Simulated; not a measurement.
# 1 ML Fe on Ru(0001), fcc site, 2 substrate layers: which magnetic order is lowest, part 2 of 2

Does 1 ML Fe on Ru(0001), fcc site, 2 substrate layers prefer parallel or opposed moments?

Plane-wave spin-polarised DFT; first run at PBE; each input names its own settings.

So far: Starting point; A first, coarse relaxation; Relaxation.

## (4) Run 1 (ferro +)

Level of this step: PBE; plane-wave spin-polarised DFT, collinear, PAW, self-consistent single point; PAW set soft_1.

The first start has every moment pointing the same way.

input.yaml

```yaml
crystal:
  lattice:
    - [2.70580027, 0.0, 0.0]
    - [-1.35290013, 2.34329177, 0.0]
    - [0.0, 0.0, 18.235418]
  atoms:
    - { symbol: Ru, position: [0.0, 0.0, 0.38570831] }
    - { symbol: Ru, position: [0.66666667, 0.33333333, 0.49922916] }
    - { symbol: Fe, position: [0.33333333, 0.66666667, 0.61633754], spin: 2.8 }
magnetization:
  spin_polarized: true
kpoints:
  mp_grid: { grid: [18, 18, 1] }
hamiltonian:
  xc: pbe
  pseudopotentials: { kind: paw, paw: { folder: soft_1 } }
scf:
  occupations: { method: fermi_dirac, width: 0.1 }
checkpoint:
  write: ground.run
  compress: false
  write_wavefunctions: false
  write_every: 100000
```

Started as:

```
$ dft run input.yaml --threads 4 --pin off --max-ram 8192MiB --backend cpu --events-out ev --progress --plain --runs-dir out
```

Numbers of over 12 decimals in the logs are rounded to 6 here.

Log:

```text
[...]
Crystal: 3 atoms, lattice volume = 115.621 Å³
Basis set: ecut = 420 eV, 2287 PW (Γ)
Bands: 31, of which v1, the nominal top of the filled ones, is band 24 counted from 1 (23 counted from 0)
Symmetry: 6 space group operations
[...]
k-points: 37 of 324 (time reversal used)
[...]
Starting moments: Σ|m| = 2.8 μB on 1 of 3 sites
[...]
SCF iter   1: F=—  HF=-16236.507955 eV  |F-HF|=—  |Δ(HF+E_count)|=         —  Δρ=3.42e-2 (↑3.42e-2 ↓3.37e-2)  dr2=1.44e1  dr2_m=4.70e-2  M=2.490 μB ∫|m|=2.771 μB  β_m=0.30  ethr=3.10e-3  ⟨swp⟩=8.1  Hψ=11228  notcnv=0
[...]
SCF iter  14: F=-16235.680801 eV  HF=-16235.680801 eV  |F-HF|=7.37e-8  |Δ(HF+E_count)|=   8.41e-9  Δρ=2.83e-6 (↑2.05e-6 ↓2.83e-6)  dr2=7.81e-8  dr2_m=1.08e-9  M=2.433 μB ∫|m|=3.237 μB  ethr=2.08e-10  ⟨swp⟩=1.4  Hψ=5229  notcnv=0
SCF 1 converged in 14 iterations: F = -16235.680801 eV  dr2 = 7.81e-8
[...]
SCF converged after 14 iterations
Magnetization: 2.4334 μB (25.2167 up, 22.7833 down)
Absolute magnetization: 3.2386 μB (∫|ρ↑−ρ↓|, with the PAW one-centre terms)
[...]
Per-site moments (μB) at R_I (Å): [(-0.193287, 1.069781), (-0.092412, 1.069781), (2.767705, 1.091442)]
Free energy (F): -16235.680801 eV
[...]
Internal energy: -16235.510113 eV  (E = F + TS)
E sigma→0 (E₀):  -16235.595457 eV
Entropy (-TS):   -0.170687 eV (-56.896 meV/atom)
Fermi energy:    4.294034 eV
[...]
```

Run time: 7.6 s. Hardware: 4 threads of Arm Neoverse V2, shared host; peak memory 0.48 GiB.

Site moment by atom:

```tsv
atom	site moment (μB)
Ru1	-0.19
Ru2	-0.09
Fe3	2.77
```

The run ends ferromagnetic, with moments up to 2.77 μB.

## (5) Order 2, typed as antiferro q=(0,1/2,0) +−

Wavevectors q are in fractions of the reciprocal vectors of the first cell as typed.

Now an order with opposed moments, at the same cutoff and smearing.

The cell is doubled to 6 atoms to hold this order.

input.yaml, the sections that differ from step 4:

```yaml
crystal:
  lattice:
    - [2.70580027, 0.0, 0.0]
    - [-2.70580026, 4.68658354, 0.0]
    - [0.0, 0.0, 18.235418]
  atoms:
    - { symbol: Ru, position: [0.0, 0.0, 0.38570831] }
    - { symbol: Ru, position: [0.0, 0.5, 0.38570831] }
    - { symbol: Ru, position: [0.66666667, 0.166666665, 0.49922916] }
    - { symbol: Ru, position: [0.66666667, 0.666666665, 0.49922916] }
    - { symbol: Fe, position: [0.33333333, 0.333333335, 0.61633754], spin: 2.8 }
    - { symbol: Fe, position: [0.33333333, 0.833333335, 0.61633754], spin: -2.8 }
kpoints:
  mp_grid: { grid: [18, 9, 1] }
output:
  write_density: true
  write_potential: true
  elf: true
  volumetric_format: npy
# magnetization, hamiltonian, scf, checkpoint: as in step 4
```

Log:

```text
[...]
Crystal: 6 atoms, lattice volume = 231.243 Å³
Basis set: ecut = 420 eV, 4531 PW (Γ)
Bands: 61, of which v1, the nominal top of the filled ones, is band 48 counted from 1 (47 counted from 0)
Symmetry: 2 space group operations
[...]
k-points: 50 of 162 (time reversal used)
[...]
Starting moments: Σ|m| = 5.6 μB on 2 of 6 sites
Starting magnetic order: antiferromagnet; a translation exchanges its spin sublattices: spin-degenerate at every k-point
[...]
SCF iter   1: F=—  HF=-32473.189918 eV  |F-HF|=—  |Δ(HF+E_count)|=         —  Δρ=3.28e-2 (↑3.28e-2 ↓3.28e-2)  dr2=2.35e1  dr2_m=6.61e-2  M=0.000 μB ∫|m|=5.489 μB  β_m=0.30  ethr=3.10e-3  ⟨swp⟩=8.9  Hψ=14133  notcnv=0  defer=9
[...]
SCF iter  14: F=-32471.382336 eV  HF=-32471.382336 eV  |F-HF|=5.59e-8  |Δ(HF+E_count)|=   5.86e-8  Δρ=1.90e-6 (↑1.89e-6 ↓1.90e-6)  dr2=6.00e-8  dr2_m=3.47e-9  M=0.000 μB ∫|m|=6.091 μB  ethr=4.26e-11  ⟨swp⟩=5.9  Hψ=12697  notcnv=0
SCF 1 converged in 14 iterations: F = -32471.382336 eV  dr2 = 6.00e-8
[...]
WARN: The output density's exchange-correlation potential varies sharply where the density is thin. Do not read a vacuum level from v_tot or v_xc, or from such a field of the output density. On a cell that repeats whose density bears no net charge and no dipole along the vacuum's axis use v_es (v_loc + v_h of the components); under efield.dipole_correction with no amplitude use v_es + v_field, which holds any externa [...]
SCF converged after 14 iterations
Magnetization: 0.0000 μB (48.0000 up, 48.0000 down)
Absolute magnetization: 6.1254 μB (∫|ρ↑−ρ↓|, with the PAW one-centre terms)
[...]
Per-site moments (μB) at R_I (Å): [(-0.032131, 1.069781), (0.032131, 1.069781), (-0.00918971, 1.069781), (0.00918971, 1.069781), (2.695353, 1.091442), (-2.695353, 1.091442)]
Free energy (F): -32471.382336 eV
[...]
Internal energy: -32471.059400 eV  (E = F + TS)
E sigma→0 (E₀):  -32471.220868 eV
Entropy (-TS):   -0.322936 eV (-53.823 meV/atom)
Fermi energy:    4.250174 eV
[...]
--- Band table (eV; the first three rows and the last of 100) ---
  k-point 0 ↑: bands = [... 44 lower, 3.4942, 3.8685, 3.9883, 4.1112, 4.5489, 4.6592, 5.1330, 5.1517, ... 9 higher]
  k-point 1 ↑: bands = [... 44 lower, 3.4171, 3.8150, 3.9553, 4.0884, 4.5067, 4.6484, 4.7230, 5.0174, ... 9 higher]
  k-point 2 ↑: bands = [... 44 lower, 3.2265, 3.6070, 3.8885, 3.8909, 4.1050, 4.5442, 4.5782, 5.0393, ... 9 higher]
  k-point 49 ↓: bands = [... 44 lower, 3.1514, 3.9841, 4.0549, 4.3440, 4.4033, 4.6954, 4.8904, 5.5401, ... 9 higher]
```

Run time: 31 s. Hardware: 4 threads; peak memory 1.5 GiB; 2 min of CPU time.

Site moment by atom:

```tsv
atom	site moment (μB)
Ru1	-0.03
Ru2	0.03
Ru3	-0.01
Ru4	0.01
Fe5	2.70
Fe6	-2.70
```

The run ends antiferromagnetic, with moments up to 2.70 μB, 3.46 meV an atom below the first run in free energy.

## (6) Ranking

Lowest of the starts tried; no proof of the ground state. Ranking, by row:

```tsv
typed order	final state	order kept	energy over the lowest (meV an atom)	energy (meV a magnetic atom)	largest moment (μB)	net moment (μB a cell)	atoms
antiferro q=(0,1/2,0) +-	antiferromagnetic	yes	0	0	2.695	0	6
ferro +	ferromagnetic	yes	3.456	10.37	2.768	2.433	3
```

## (7) Results

| Property | Result |
| --- | --- |
| lowest state found | antiferromagnetic (typed antiferro q=(0,1/2,0) +−) |
| largest site moment in that state | 2.70 μB |
| net moment a cell in that state | 0 μB |
| next state | ferromagnetic, 10.4 meV a magnetic atom higher |

What this shows: Of the runs that finished, the antiferromagnetic state from the start «antiferro q=(0,1/2,0) +−» lies lowest, with moments up to 2.70 μB, 10 meV a magnetic atom below the next, a ferromagnetic state. The moments on Fe change by no more than 3 % between the orders, so they keep their size. These are free energies at a smearing of 0.1 eV; extrapolated to zero width the step to the next state is 15.0 meV a magnetic atom.

What this leaves open: Only free energies at a smearing of 0.1 eV are compared; with states at the Fermi level the differences shift at zero width. Only 2 distinct collinear end states were compared; further patterns, canted and longer-period orders are not in the ranking.

[Logs and program files are shortened in this print: banners, set-up blocks, solver, clock and traceback lines can be left out without a mark of their own.]

[Logs are printed without paths, hosts, clocks, repeated set-up lines and the standing remarks that a program may print on its own settings, such as how far it seeks lower states.]

[Hosts, paths, dates, database ids (printed as entryN), source tags and the programs' standing remarks are cut or masked in the printed files.]

[Where a cell is said to come from a database of computed structures, the database is the Materials Project.]
